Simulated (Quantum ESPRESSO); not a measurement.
# Fowler-Nordheim injection into rock-salt LiCl along [001]: slope, current and apparent tunnelling mass

A Fowler-Nordheim plot is a common way to read a tunnelling mass from the leakage current of an insulating film. The mass comes from a formula that assumes a parabolic band, while the electron tunnels through the gap, where the band need not be parabolic. LiCl, a wide-gap ionic crystal with its conduction minimum at the zone centre, lets us see what this assumption costs in the slope, the current and the fitted mass.

## From the tilted band to the plot

A field $F$ tilts the conduction edge, so an electron injected at a depth $\Phi$ below it meets the triangular barrier $\Phi-eFz$, which ends at $z=\Phi/eF$. In the WKB approximation the transmission is $\exp(-2\int\kappa\,dz)$. Since the depth $\varepsilon$ below the local edge changes by $eF\,dz$, the exponent becomes an area under the decay constant:

$$2\int\kappa\,dz=\frac{2}{eF}\int_0^{\Phi}\kappa(\varepsilon)\,d\varepsilon .$$

For a parabolic band, $\kappa=\sqrt{2m\varepsilon}/\hbar$, and the exponent is $B/F$ with

$$B=\frac{4\sqrt{2m}\,\Phi^{3/2}}{3\hbar e}.$$

For the current, we expand the exponent about the Fermi level. The transmission then falls by a factor $1/\mathrm{e}$ for each energy $d=\hbar eF/(2\sqrt{2m\Phi})$ below it. Summing over the electrons of a free-electron metal at zero temperature gives

$$J=\frac{4\pi e m_0}{h^3}\,d^2\,e^{-B/F}=AF^2e^{-B/F},\qquad A=\frac{e^3}{8\pi h\Phi}\,\frac{m_0}{m}.$$

The mass $m_0$ enters because the transmission is taken to depend only on the emitter's normal energy. If parallel momentum is conserved, parallel motion costs $\hbar^2k_\parallel^2/2m$ in the film. The sum over $k_\parallel$ then gives $m$ in place of $m_0$, and the ratio $m_0/m$ drops out of $A$.

A plot of $\ln(J/F^2)$ against $1/F$ has slope $-B$. The area does not depend on the field, so within WKB the plot for a single branch is straight for any $\kappa(\varepsilon)$. A straight plot is therefore no evidence of a parabolic band.

## The parabolic estimate for LiCl

| quantity | symbol | value | unit | origin |
| --- | --- | --- | --- | --- |
| gap between the two band edges, from the levels of the ground-state run; both lie at this parallel wavevector | $E_g$ | 6.270 | eV | computed [1] |
| energy above the conduction edge of a propagating state of the lightest conduction band | $\delta_c$ | 0.1700 | eV | computed [2] |
| its wavevector along the normal, counted from the extremum at the zone centre | $k_c$ | 0.1454 | 1/Å | computed [2] |
| barrier: conduction edge above the injecting Fermi level | $\Phi$ | 1.44 | eV | chosen condition |
| field in the film | $F$ | 2.9 | MV/cm | chosen condition |
| smallest decay constant among the other parallel wavevectors computed, at (0.5, 0), 1.44 eV under this conduction edge | $\kappa_{other}$ | 0.361 | 1/Å | computed [2] |
| decay constant of the branch treated, same energy | $\kappa_{this}$ | 0.384 | 1/Å | computed [2] |

[1] Computed: Quantum ESPRESSO 7.5, plane-wave DFT, LDA, GBRV ultrasoft pseudopotentials.

[2] Computed: Quantum ESPRESSO 7.5, complex band structure by pwcond; plane-wave DFT, LDA, GBRV ultrasoft pseudopotentials.

Constants: $\hbar^2/2m_0$ = 3.81 eV Å²; $e$ = 1.6022×10⁻¹⁹ C; $h$ = 6.6261×10⁻³⁴ J s.

All computed inputs belong to one fixed lattice constant, slightly smaller than the measured one. The edge mass comes from a propagating state slightly above the conduction edge. The bracket removes the two-band non-parabolicity at that energy:

$$m_c=\frac{(\hbar^2/2m_0)k_c^2}{\delta_c(1+\delta_c/E_g)}=\frac{3.8100\times0.1454^2}{0.1700\,(1+0.1700/6.270)}=0.4613,$$

in units of $m_0$. With $\sqrt{2m_c}/\hbar=\sqrt{0.4613/3.8100}$ in Å$^{-1}$ eV$^{-1/2}$, and 1 V/Å = 100 MV/cm, the slope is

$$B=\frac43\sqrt{\frac{0.4613}{3.8100}}\times1.440^{3/2}\times100=80.17\ \text{MV/cm}.$$

The triangle has the width

$$w=\frac{\Phi}{eF}=\frac{1.440}{2.900}\times100=49.7\ \text{Å}.$$

The film must be thicker than this, about ten lattice constants. In a thinner one the electron tunnels directly through a trapezoid and the formula does not apply.

In the prefactor, writing $\Phi$ as $e$ times 1.440 V cancels one factor of $e$:

$$A=\frac{(1.6022\times10^{-19})^2}{8\pi\times6.6261\times10^{-34}\times1.440\times0.4613}=2.321\times10^{-6}\ \text{A/V}^2 .$$

With the field in V/cm in the square, the current density is

$$J=2.321\times10^{-6}\times(2.900\times10^6)^2\times e^{-80.17/2.900}=1.93\times10^{-5}\ \text{A/cm}^2 .$$

The exponential alone is $9.863\times10^{-13}$. Since $B/F$ is about 28, one per cent in $B$ changes the current by roughly 30 %.

## The slope from the computed branch

The fuller calculation replaces the parabola by the evanescent branch of the LDA complex band structure.

The computed evanescent branch under the conduction edge (computed: Quantum ESPRESSO 7.5, complex band structure by pwcond; plane-wave DFT, LDA, GBRV ultrasoft pseudopotentials):

| depth below the edge (eV) | κ (1/Å) |
| --- | --- |
| 0.06000 | 0.08400 |
| 0.2900 | 0.1850 |
| 0.5200 | 0.2440 |
| 0.7500 | 0.2890 |
| 0.9800 | 0.3260 |
| 1.210 | 0.3570 |
| 1.440 | 0.3840 |

We join the tabulated points by trapezoids. Between the edge and the first point, where $\kappa$ rises as a square root, the area is two thirds of $\kappa$ times the depth. The total is $I_{\rm ref}=0.3794$ eV/Å, so

$$B_{\rm ref}=\frac{2I_{\rm ref}}{e}=2\times0.3794\times100=75.88\ \text{MV/cm}.$$

A parabolic fit of this slope, with $\Phi$ known, would return

$$m_{\rm app}=m_c\left(\frac{B_{\rm ref}}{B}\right)^2=0.4613\left(\frac{75.88}{80.17}\right)^2=0.413,$$

again in units of $m_0$.

| quantity | estimate | reference | unit | estimate less reference |
| --- | --- | --- | --- | --- |
| Fowler-Nordheim slope; reference: WKB over the computed branch | 80.17 | 75.88 (a) | MV/cm | +4.3 (+5.7 %) |
| current density; reference: the same prefactor with the slope of the computed branch | 1.93×10⁻⁵ | 8.45×10⁻⁵ (a) | A/cm² | −6.52×10⁻⁵ (−77 %) |

(a) Full calculation, as in [2].

## Why the parabola gives too steep a slope

The main cause is the valence band, which bends the branch below the parabola. The table shows the bending without any use of $m_c$: from 0.2900 to 1.440 eV a square root would raise $\kappa$ by a factor of 2.2, but the computed branch rises by 2.1.

The size can be argued from the two-band relation already used for the mass. Continued below the edge, it gives $\kappa^2=(2m_c/\hbar^2)\,\varepsilon(1-\varepsilon/E_g)$. To first order, the area shrinks by the fraction $3\Phi/(10E_g)$, here about 7 %. This has the right sign and slightly exceeds the difference found.

Two smaller errors also enter. Trapezoids lie below a concave curve, and for a square root on these points they lose about half a per cent of the area, so the reference slope is slightly low. The band edge and the propagating state come from separate runs, whose energy scales may differ by some meV. Against $\delta_c$ this means a few per cent in $m_c$ and half as much in $B$, with either sign.

The modest error in slope becomes a factor of 4.4 in current. The prefactor, common to both currents, is itself uncertain by a factor of a few, because a real emitter must match the symmetry and parallel momentum of the branch. Strict conservation of parallel momentum alone would roughly halve both values.

## What a measured plot would tell

For this barrier the central valley alone gives a fitted mass about a tenth below the edge mass, and a still lower one for deeper injection. The barrier height matters more: at fixed slope the fitted mass varies as $\Phi^{-3}$, so an error of 0.1 eV in $\Phi$ shifts it by about 20 %. The parabolic law is thus serviceable for the slope of LiCl at this depth, but it gives the current only to an order of magnitude.

Other parallel wavevectors add current. At $(0.5,0)$ the decay constant at the injection energy is 0.361 Å$^{-1}$, against 0.384 Å$^{-1}$ for the branch treated. This does not make it the easier path, because the whole area counts and its own band edge lies above the conduction minimum. If its branch also rises as a square root, its area is smaller only when that edge is within about 0.1 eV of the minimum. The full calculation puts it a little higher, roughly 0.17 eV above the minimum, so the area is somewhat larger than that of the branch treated. At this field each such valley carries roughly a tenth of the current of the central one, provided the contact supplies the parallel momentum. These valleys lie at the L points, two at $(0.5,0)$ and two at $(0,0.5)$, so together they add about $4\times0.1=0.4$ of the central current. Being steeper, they raise the combined slope by about $0.4\times2.9\times\ln10/1.4=1.9$ MV/cm. The fitted mass then rises by about 5 %, which removes roughly half of its shortfall against the edge mass.

The share of the side valleys holds only for the lattice constant used. Their distance from the central minimum can change with the volume, which was not varied here. If the distance grew by 0.1 eV, the share would fall by a factor of about $\exp(2\times0.361\times0.1\times100/2.9)=12$. At the measured lattice constant these valleys may therefore carry a clearly different part of the current.

## The next calculation

The next step is a quasiparticle calculation of the complex bands at the measured lattice constant, since LDA makes the gap too small and the share of the side valleys depends on where their edge lies. A wider gap weakens the bending, which raises the slope and the apparent mass and lowers the current, even if the edge mass stays the same. If the edge mass also rises, by 10 % say, the slope gains another 5 % and the current falls by a further factor of about four. Adding image-force lowering and the thermal tail of the emitter would act the other way and raise the current.

Measured cost of this study's runs, whether or not they are used above (LDA, LiCl, 4 atoms), all on 2 MPI ranks of Arm Neoverse N1, shared host:

| program | run | k-mesh | cutoff | wall time |
| --- | --- | --- | --- | --- |
| Quantum ESPRESSO's pw.x | SCF | 8×8×6 | 40 Ry | 22 s |
| Quantum ESPRESSO's pwcond.x | complex bands | – | – | 2.5 min |

Each time is that of one step. Some steps read the files of earlier runs, which need not all be listed here.
